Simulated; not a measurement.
Entries from a set of simulations; values are calculated unless marked as measured.

```json
{"subject": "Surface bands of Pd(100), 13 layers", "lattice_ang": [[2.7506, 0.0, 0.0], [0.0, 2.7506, 0.0], [0.0, 0.0, 41.34]], "atoms": [["Pd", 1.0, 0.0, 0.2234], ["Pd", 0.5, 0.5, 0.268], ["Pd", 1.0, 0.0, 0.3134], ["Pd", 0.5, 0.5, 0.3589], ["Pd", 0.0, 0.0, 0.4059], ["Pd", 0.5, 0.5, 0.453], ["Pd", 0.0, 0.0, 0.5], ["Pd", 0.5, 0.5, 0.547], ["Pd", 0.0, 0.0, 0.5941], ["Pd", 0.5, 0.5, 0.6411], ["Pd", 1.0, 0.0, 0.6866], ["Pd", 0.5, 0.5, 0.732], ["Pd", 0.0, 0.0, 0.7766]], "method": "plane-wave DFT, LDA, built-in PAW (and 1 further level or step)", "program": "unnamed code", "settings_of_one_run": "cutoff 420 eV, 14×14×1 k-mesh, Fermi-Dirac occupations, smearing width 0.05 eV, surface Pd(100), 13 layers, PAW set soft 2", "cost": "5 runs, 64 min in all on 4 threads of Arm Neoverse V1, shared host (the runs of this entry)", "notes": "The program’s warnings: xc potential rough in thin density. The slab has an inversion centre, so with spin-orbit coupling every level stays doubly degenerate, and a Rashba splitting of one face can’t be read off as a split pair. The in-plane lattice is held at a typed value, so part of the relaxation answers the strain against the functional’s own lattice constant. Image-potential states are missing at this level, since the potential falls off too fast in the vacuum.", "results": {"work_function": "5.52 eV", "surface_weighted_level_nearest_the_fermi_level_at_the_zone_centre": "-0.0207 eV", "surface_weighted_level_nearest_the_fermi_level_at_m": "0.197 eV", "surface_weighted_level_nearest_the_fermi_level_at_x": "1.04 eV"}}
```

[Logs are printed without paths, hosts, clocks, repeated set-up lines and the standing remarks that a program may print on its own settings, such as how far it seeks lower states.]

[Hosts, paths, dates, database ids (printed as entryN), source tags and the programs' standing remarks are cut or masked in the printed files.]

[Maps of the electrostatic potential energy from the program leave out the sawtooth potential of an applied field or a dipole correction, so their vacuum need not be flat; planar profiles and work functions include it.]
